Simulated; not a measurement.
# Zn5CdTe6 (zincblende [001] superlattice): a band-gap study from PBEsol to G0W0 at the band limit

Wanted: the gap of Zn5CdTe6 (zincblende [001] superlattice) by functionals, hybrids and G0W0, carried to the basis limit, with what remains uncertain.

Program: an electronic-structure code. Level of theory: density functionals, hybrids, G0W0, plane waves, PAW. Results are calculated unless marked as measured.

Report form: the programs' logs are mostly left out.

### Step 1. Set-up

The cell holds 12 atoms: 1 Cd, 6 Te and 5 Zn. Its edges and angles: a = 4.412 Å, b = 4.412 Å, c = 18.054 Å, α = 90.0°, β = 90.0°, γ = 90.0°. It derives from CdTe. Regions: CdTe, 2 atoms (1 Cd and 1 Te); ZnTe, 10 atoms (5 Zn and 5 Te). The structure's axis is c.

The start is a generated structure, not a measured one. Spin-orbit coupling is left out unless a step names it.

### Step 2. Relaxing the structure

A relaxation at this level of theory: leftover forces would pass straight into the levels.

This step: DFT, PBEsol, plane waves, PAW; PAW set soft_1.

The input, input.yaml:

```yaml
crystal:
  lattice:
    - [4.4123463146, 0.0, 0.0]
    - [0.0, 4.4123463146, 0.0]
    - [0.0, 0.0, 18.0538942308]
  atoms:
    - { symbol: Cd, position: [0.0, 0.0, 0.0408819791] }
    - { symbol: Te, position: [0.5, 0.0, 0.1320621883] }
    - { symbol: Zn, position: [0.5, 0.5, 0.2232423975] }
    - { symbol: Te, position: [0.0, 0.5, 0.3050063556] }
    - { symbol: Zn, position: [0.0, 0.0, 0.3867703138] }
    - { symbol: Te, position: [0.5, 0.0, 0.4685342719] }
    - { symbol: Zn, position: [0.5, 0.5, 0.5502982301] }
    - { symbol: Te, position: [0.0, 0.5, 0.6320621883] }
    - { symbol: Zn, position: [0.0, 0.0, 0.7138261464] }
    - { symbol: Te, position: [0.5, 0.0, 0.7955901046] }
    - { symbol: Zn, position: [0.5, 0.5, 0.8773540628] }
    - { symbol: Te, position: [0.0, 0.5, 0.9591180209] }
kpoints:
  mp_grid: { grid: [6, 6, 2] }
hamiltonian:
  xc: pbesol
  pseudopotentials: { kind: paw, paw: { folder: soft_1 }, xc_functional: pbe }
scf:
  occupations: { method: fermi_dirac, width: 0.02 }
relax:
  f_tol: 0.015
  max_steps: 100
  cell: {}
```

The run is started by

```console
dft run input.yaml --threads 2 --pin off --max-ram 73728MiB --backend cuda --events-out ev --progress --plain --runs-dir out --devices 1 --max-vram 13GiB
```

The job ended after 35 s (1 × NVIDIA H100 80GB HBM3 (shared by 6 runs) with 2 threads of AMD EPYC 7R13 (Zen 3), shared host; peak memory 1.1 GiB; 19 s of CPU time).

Relaxation path:

```csv
step,energy less that of the first step (eV),largest force component (eV/Å),pressure (GPa),volume (Å³)
1,0.0000,1.1338,-0.40,351.49
2,-0.2044,0.4024,-0.24,348.45
3,-0.2440,0.1212,-0.09,347.33
4,-0.2481,0.0026,-0.01,346.71
5*,-0.2466,0.0027,-0.01,346.71
```

Relaxation steps marked * repeat the geometry before them on a plane-wave basis chosen anew for their cell, so energy and pressure can jump there.

The run keeps the 4 symmetry operations that it works with, so distortions that break them were not tested.

```
     cell as run  before   after  change
           a (Å)   4.412   4.334  -1.8 %
           b (Å)   4.412   4.335  -1.7 %
           c (Å)  18.054  18.452  +2.2 %
volume (Å³/atom)   29.29   28.89  -1.4 %
```

The atoms that moved most (Å, as changes of fractional coordinates times the final cell):

```
atom     dx     dy      dz  length
 Te2  0.000  0.000   0.208   0.208
 Cd1  0.000  0.000   0.144   0.144
Te12  0.000  0.000  -0.093   0.093
Zn11  0.000  0.000  -0.072   0.072
Te10  0.000  0.000  -0.062   0.062
 Zn9  0.000  0.000  -0.051   0.051
 Te8  0.000  0.000  -0.039   0.039
 Zn7  0.000  0.000  -0.028   0.028
```

### Step 3. PBEsol bands

Levels along a band path, at the cheap level, show where the edges lie and whether the meshes to come will hold them.

The input, input.yaml:

```yaml
crystal:
  lattice:
    - [4.3341888923, 0.0, 0.0]
    - [0.0, 4.3351536061, 0.0]
    - [0.0, 0.0, 18.4523581631]
  atoms:
    - { symbol: Cd, position: [0.0, 0.0, 0.0486715629] }
    - { symbol: Te, position: [0.5, 0.0, 0.1433137041] }
    - { symbol: Zn, position: [0.5, 0.5, 0.2239572239] }
    - { symbol: Te, position: [0.0, 0.5, 0.3052203983] }
    - { symbol: Zn, position: [0.0, 0.0, 0.3864153076] }
    - { symbol: Te, position: [0.5, 0.0, 0.4676057987] }
    - { symbol: Zn, position: [0.5, 0.5, 0.5487605101] }
    - { symbol: Te, position: [0.0, 0.5, 0.6299276784] }
    - { symbol: Zn, position: [0.0, 0.0, 0.7110717688] }
    - { symbol: Te, position: [0.5, 0.0, 0.7922500557] }
    - { symbol: Zn, position: [0.5, 0.5, 0.8734602643] }
    - { symbol: Te, position: [0.0, 0.5, 0.9540919865] }
kpoints:
  mp_grid: { grid: [6, 6, 2] }
  band_path:
    path:
      - [[0.0, 0.0, 0.0], [0.5, 0.0, 0.0], [0.5, 0.5, 0.0], [0.0, 0.5, 0.0], [0.0, 0.0, 0.0], [0.0, 0.0, 0.5], [0.5, 0.0, 0.5], [0.5, 0.5, 0.5], [0.0, 0.5, 0.5], [0.0, 0.0, 0.5]]
      - [[0.5, 0.0, 0.0], [0.5, 0.0, 0.5]]
      - [[0.0, 0.5, 0.0], [0.0, 0.5, 0.5]]
      - [[0.5, 0.5, 0.0], [0.5, 0.5, 0.5]]
    npoints: 10
hamiltonian:
  xc: pbesol
  pseudopotentials: { kind: paw, paw: { folder: soft_1 }, xc_functional: pbe }
scf:
  occupations: { method: fermi_dirac, width: 0.02 }
  n_extra_bands: 8
output:
  eigenvalues: true
  forces: true
  stress: true
  write_density: true
  write_potential: true
  elf: true
  volumetric_format: npy
```

Run time: 26 s. Hardware: 1 × NVIDIA H100 80GB HBM3 (shared by 6 runs) with 2 threads; peak memory 1.4 GiB.

Numbers from this step:

```
pressure             : -0.007631 GPa
filled bands         : 88
gap                  : 1.069 eV
valence top at       : Γ
conduction bottom at : Γ
least direct gap     : 1.069 eV
```

The gap is direct, at Γ.

Electronic bands along the path, in eV, zero at the top of the highest nominally filled band:

```
    point  band 85  band 86  band 87  band 88  band 89  band 90  band 91  band 92
        Γ    -0.67    -0.05     0.00     0.00     1.07     2.09     2.15     2.33
  halfway    -0.65    -0.63    -0.58    -0.20     2.03     2.12     2.49     2.57
        X    -1.02    -1.01    -0.99    -0.57     2.08     2.09     2.13     2.19
  halfway    -1.58    -1.58    -1.53    -1.50     2.73     2.79     2.97     2.99
        S    -2.22    -2.19    -2.19    -2.16     2.15     2.27     2.27     2.33
  halfway    -1.58    -1.58    -1.54    -1.50     2.73     2.79     2.97     2.99
        Y    -1.01    -1.01    -0.99    -0.57     2.08     2.10     2.13     2.19
  halfway    -0.65    -0.63    -0.58    -0.20     2.03     2.12     2.50     2.57
        Γ    -0.67    -0.05     0.00     0.00     1.07     2.09     2.15     2.33
  halfway    -0.47    -0.33    -0.06    -0.06     1.35     2.07     2.13     2.34
        Z    -0.29    -0.29    -0.17    -0.17     1.83     1.88     2.07     2.14
  halfway    -0.68    -0.60    -0.42    -0.28     2.09     2.21     2.54     2.56
        U    -0.99    -0.92    -0.91    -0.57     1.66     1.70     2.73     2.81
  halfway    -1.75    -1.64    -1.51    -1.51     2.63     2.68     2.84     2.87
        R    -2.34    -2.32    -2.28    -2.27     2.48     2.63     2.64     2.64
  halfway    -1.75    -1.64    -1.51    -1.51     2.63     2.68     2.84     2.87
        T    -0.99    -0.92    -0.91    -0.57     1.66     1.70     2.73     2.81
  halfway    -0.68    -0.60    -0.42    -0.28     2.09     2.21     2.54     2.56
        Z    -0.29    -0.29    -0.17    -0.17     1.83     1.88     2.07     2.14
jump to X    -1.02    -1.01    -0.99    -0.57     2.08     2.09     2.13     2.19
  halfway    -1.02    -1.02    -0.99    -0.57     1.78     1.83     2.45     2.54
        U    -0.99    -0.92    -0.91    -0.57     1.66     1.70     2.73     2.81
jump to Y    -1.01    -1.01    -0.99    -0.57     2.08     2.10     2.13     2.19
  halfway    -1.02    -1.01    -0.99    -0.57     1.78     1.83     2.45     2.55
        T    -0.99    -0.92    -0.91    -0.57     1.66     1.70     2.73     2.81
jump to S    -2.22    -2.19    -2.19    -2.16     2.15     2.27     2.27     2.33
```

Electrostatic potential energy in the ca plane at fractional y = 0.000, with atoms of Cd and Te and Zn within 0.2 Å of it. With pseudopotentials it is smooth inside the atoms' cores, unlike the true potential.

Values in eV, 6 rows by 16 columns, each cell a mean:
```
-16  -8  10  11  11  -5 -25   7  11  11   2 -29   4  11  12   9
  4   1  -8   9  11   9   3  -9   6  11  10   4  -7   2  11  11
 11  -7  -5   1  12  11  -1  -4  -5  11  11   5  -7  -9  11  12
 10  -5 -12   3  12  11   1 -12  -3  11  11   6 -12  -8  11  11
 -1   1   0  10  11   7  -2   0   8  12   9  -2   0   7  12  11
-20 -11  10  12  11  -9 -30   7  11  11   0 -34   2  11  12   9
```
Columns run along c (18.5 Å; values clipped at the 3rd and 97th percentile), rows up along a (4.3 Å). Atoms in or near the plane, at fractional coordinates: Cd at (0.05, 0.00), Te at (0.14, 0.50), Zn at (0.39, 0.00), Te at (0.47, 0.50), Zn at (0.71, 0.00), Te at (0.79, 0.50).

Valence density in the ca plane at fractional y = 0.000, with atoms of Cd and Te and Zn within 0.2 Å of it. It is the smooth field of the valence electrons, not physical close to the nuclei.

Ten steps, logarithmic in the rise over the least value, from '0' (0 e/Å³) to '9' (29 e/Å³), each cell a mean:
```
47873100000000027841000000000268620000000001
14531110000000012321110000000123211100000000
01111222100000000112221000000001122210000000
00012465210000000124653100000000135631000000
00013787310000000126874100000000258852100000
00013676310000000125774100000000147752000000
00012343100000000113432100000000124421000000
12221111000000001111111000000011111110000000
36752100000000024531100000000135411000000000
48973100000000138951000000000279720000000001
```
Columns run along c (18.5 Å), rows up along a (4.3 Å). Atoms in or near the plane, at fractional coordinates: Cd at (0.05, 0.00), Te at (0.14, 0.50), Zn at (0.39, 0.00), Te at (0.47, 0.50), Zn at (0.71, 0.00), Te at (0.79, 0.50).

### Step 4. PBEsol+SOC

Spin-orbit coupling can split or shift the edges; a non-collinear run measures by how much.

This step: DFT, PBEsol with spin-orbit coupling, plane waves, PAW; PAW set soft_1.

input.yaml, the sections that differ from step 3:

```yaml
kpoints:
  mp_grid: { grid: [6, 6, 2] }
  band_path:
    path:
      - [0.0, 0.0, 0.0]
      - [0.5, 0.0, 0.0]
      - [0.5, 0.5, 0.0]
      - [0.0, 0.5, 0.0]
      - [0.0, 0.0, 0.5]
      - [0.5, 0.0, 0.5]
      - [0.5, 0.5, 0.5]
      - [0.0, 0.5, 0.5]
    npoints: 1
hamiltonian:
  xc: pbesol
  pseudopotentials: { kind: paw_fr, paw: { folder: soft_1 }, xc_functional: pbe }
scf:
  occupations: { method: fermi_dirac, width: 0.02 }
  n_extra_bands: 16
magnetization:
  noncollinear: true
  spin_orbit: true
# crystal, output: as in step 3
```

Run time: 27 s. Hardware: 1 × NVIDIA H100 80GB HBM3 (shared by 6 runs) with 2 threads; peak memory 2.7 GiB; 36 s of CPU time.

Numbers from this step:

```yaml
pressure: 0.04025 GPa
gap: 0.7950 eV
valence_top_at: Γ
conduction_bottom_at: Γ
least_direct_gap: 0.7950 eV
```

The gap stands −0.27 eV against PBEsol.

### Step 5. HSE06

HSE06 mixes in a quarter of exact exchange at short range. Exchange couples all pairs of k points, which makes a full band path dear, so levels are read on the mesh and at chosen points.

This step: DFT, HSE06, plane waves, PAW; PAW set soft_1.

input.yaml: that of step 4 with these lines changed.

```diff
@@ -19,3 +19,3 @@
 kpoints:
-  mp_grid: { grid: [6, 6, 2] }
+  mp_grid: { grid: [4, 4, 2] }
   band_path:
@@ -32,17 +32,8 @@
 hamiltonian:
-  xc: pbesol
-  pseudopotentials: { kind: paw_fr, paw: { folder: soft_1 }, xc_functional: pbe }
+  xc: hse06
+  pseudopotentials: { kind: paw, paw: { folder: soft_1 } }
 scf:
-  occupations: { method: fermi_dirac, width: 0.02 }
-  n_extra_bands: 16
-magnetization:
-  noncollinear: true
-  spin_orbit: true
+  occupations: { method: fixed }
+  n_extra_bands: 8
 output:
   eigenvalues: true
-  forces: true
-  stress: true
-  write_density: true
-  write_potential: true
-  elf: true
-  volumetric_format: npy
```

Run time: 2.6 min. Hardware: 1 × NVIDIA H100 80GB HBM3 (shared by 6 runs) with 2 threads; peak memory 2.2 GiB; 3.7 min of CPU time.

This step gave:

```
gap                  : 2.166 eV
valence top at       : Γ
conduction bottom at : Γ
least direct gap     : 2.166 eV
```

The gap stands +1.10 eV against PBEsol.

### Step 6. G0W0, 4×4×2 mesh, 365 empty bands, screening to 60 eV, PAW set soft_1 files

Now the one-shot GW correction: screening in the RPA, then the self-energy of the levels asked for. This step takes PAW set soft_1 files.

This step: G0W0 on PBEsol, plane waves, PAW; PAW set soft_1.

input.yaml: that of step 5 with these lines changed.

```diff
@@ -20,20 +20,12 @@
   mp_grid: { grid: [4, 4, 2] }
-  band_path:
-    path:
-      - [0.0, 0.0, 0.0]
-      - [0.5, 0.0, 0.0]
-      - [0.5, 0.5, 0.0]
-      - [0.0, 0.5, 0.0]
-      - [0.0, 0.0, 0.5]
-      - [0.5, 0.0, 0.5]
-      - [0.5, 0.5, 0.5]
-      - [0.0, 0.5, 0.5]
-    npoints: 1
 hamiltonian:
-  xc: hse06
-  pseudopotentials: { kind: paw, paw: { folder: soft_1 } }
+  xc: pbesol
+  pseudopotentials: { kind: paw, paw: { folder: soft_1 }, xc_functional: pbe }
 scf:
   occupations: { method: fixed }
-  n_extra_bands: 8
-output:
-  eigenvalues: true
+gw:
+  n_empty_bands: 365
+  ecut_chi: 60
+  qp_bands: [v4, c4]
+  qp_kpoints: band_edges
+  screening: { model: contour_deformation }
```

Wall time 2.1 min (1 × NVIDIA H100 80GB HBM3 (shared by 6 runs) with 2 threads); peak memory 2.6 GiB.

Numbers from this step:

```
bands summed                                 : 453
RPA ε∞ on this mesh (eigenvalues)            : 10.42, 12.71, 12.71
plane waves in the screening matrix          : 347
G0W0 gap on the mesh                         : 2.096 eV
k of the valence top                         : 0, 0, 0
k of the conduction bottom                   : 0, 0, 0
starting gap on the mesh                     : 1.064 eV
least direct G0W0 gap on the computed points : 2.096 eV
```

The gap on the mesh goes from 1.06 eV to 2.10 eV, a correction of +1.03 eV. Between the two edge states, bare exchange in place of the xc potential would open the gap by 6.15 eV, and correlation takes back 5.11 eV.

### Step 7. G0W0, 4×4×2 mesh, 1446 empty bands, screening to 150 eV, PAW set soft_1 files

Bands and screening cutoff are moved together, since each hides the error of the other.

input.yaml: that of step 6 with these lines changed.

```diff
@@ -26,4 +26,4 @@
 gw:
-  n_empty_bands: 365
-  ecut_chi: 60
+  n_empty_bands: 1446
+  ecut_chi: 150.0
   qp_bands: [v4, c4]
```

Run time: 7.5 min. Hardware: 1 × NVIDIA H100 80GB HBM3 (shared by 6 runs) with 2 threads; peak memory 10 GiB; 13 min of CPU time.

Numbers from this step:

| Property | Result |
| --- | --- |
| bands summed | 1534 |
| RPA ε∞ on this mesh (eigenvalues) | 10.43, 12.72, 12.72 |
| plane waves in the screening matrix | 1457 |
| q-points in the mesh | 32 |
| G0W0 gap on the mesh | 2.024 eV |
| k of the valence top | 0, 0, 0 |
| k of the conduction bottom | 0, 0, 0 |
| starting gap on the mesh | 1.064 eV |
| Z at the valence top | 0.7657 |
| Z at the conduction bottom | 0.7867 |
| least direct G0W0 gap on the computed points | 2.024 eV |

Against the run with 4×4×2 mesh, 365 empty bands, screening to 60 eV, PAW set soft_1 files, the gap moves by −0.07 eV.

Limits: finite bands, cutoff and mesh; no spin-orbit coupling. v1 is the top filled band, c1 the lowest empty one. The levels before and after the correction (eV, zero at the valence-band top of each column):

|  | conduction bottom | valence top |
| --- | --- | --- |
| Kohn-Sham | 1.06 | 0.00 |
| G0W0 | 2.02 | 0.00 |

```csv
,level,occupation,energy (eV)
Kohn-Sham,Γ v4,2,-0.668
Kohn-Sham,Γ v3,2,-0.056
Kohn-Sham,Γ v2-v1,2,-0.002
Kohn-Sham,Γ c1,0,1.064
Kohn-Sham,Γ c2,0,2.079
Kohn-Sham,Γ c3,0,2.140
Kohn-Sham,Γ c4,0,2.323
G0W0,Γ v4,2,-0.692
G0W0,Γ v3,2,-0.028
G0W0,Γ v2-v1,2,-0.002
G0W0,Γ c1,0,2.024
G0W0,Γ c2,0,2.881
G0W0,Γ c3,0,2.886
G0W0,Γ c4,0,3.076
```

How the two edges are built up, in eV (the quasiparticle level is the starting level plus Σx plus Σc less Vxc):

```
       run               edge  start      Σx     Σc     Vxc     Z    QP
 453 bands        valence top   7.17  -18.81   1.75  -16.81  0.77  6.91
 453 bands  conduction bottom   8.23  -10.23  -3.36  -14.37  0.79  9.01
1534 bands        valence top   7.17  -18.81   1.40  -16.81  0.77  6.56
1534 bands  conduction bottom   8.23  -10.23  -3.79  -14.37  0.79  8.58
```

### Step 8. The ladder

Times are wall times on 1 × NVIDIA H100 80GB HBM3 (shared by 6 runs) with 2 threads of AMD EPYC 7R13 (Zen 3), shared host, good to a factor of about two. G0W0 rows are gaps on the mesh, lowered by the amount that the mesh misses the start's edges, a rough step that assumes the same correction there.

| level | gap (eV) | least direct gap (eV) | time |
| --- | --- | --- | --- |
| PBEsol | 1.07 | 1.07 | 26 s |
| PBEsol+SOC | 0.80 | 0.80 | 27 s |
| HSE06 | 2.17 | 2.17 | 2.6 min |
| G0W0@PBEsol (365 empty bands) | 2.10 | - | 2.1 min |
| G0W0@PBEsol (1446 empty bands) | 2.02 | - | 7.5 min |

### Step 9. Adding up the best estimate

```csv
term,eV,running total (eV)
"G0W0 on the mesh, top rung",2.024,2.024
"to the limit, by a line in one over the bands through the two top rungs",−0.030,1.994
"spin-orbit change, from PBEsol",−0.274,1.720
```

### Step 10. Outcome

```json
{"PBEsol gap": "1.07 eV, direct", "HSE06": "2.17 eV", "G0W0, top rung on the mesh": "2.02 eV", "best estimate, G0W0@PBEsol with spin-orbit change": "1.72 eV", "GW settings of the top rung": "4×4×2 mesh, 1446 empty bands, screening to 150 eV, PAW set soft_1 files", "known limits": "one-shot GW, static lattice; one k mesh, untested"}
```

In words: The best estimate for G0W0@PBEsol is 1.72 eV, direct on the mesh, against 0.80 eV at the start (both with spin-orbit coupling). The limit rests on the two highest rungs, unchecked by another pair. Among the functionals HSE06 comes nearest: +0.17 eV from the estimate without its spin-orbit term (1.99 eV). All runs took 14 min, 70 % of it in G0W0.

[Paths, hosts, dates, memory and timing lines, banners, echoed tables and standing remarks are left out of the program output.]

[Logs are printed without paths, hosts, clocks, repeated set-up lines and the standing remarks that a program may print on its own settings, such as how far it seeks lower states.]

[Runs of the session that timed out or met a known fault of the program may be left out.]

[Cells called generated may have been cut or substituted from an entry of the Crystallography Open Database or the Materials Project.]

[Hosts, paths, dates, database ids (printed as entryN), source tags and the programs' standing remarks are cut or masked in the printed files.]
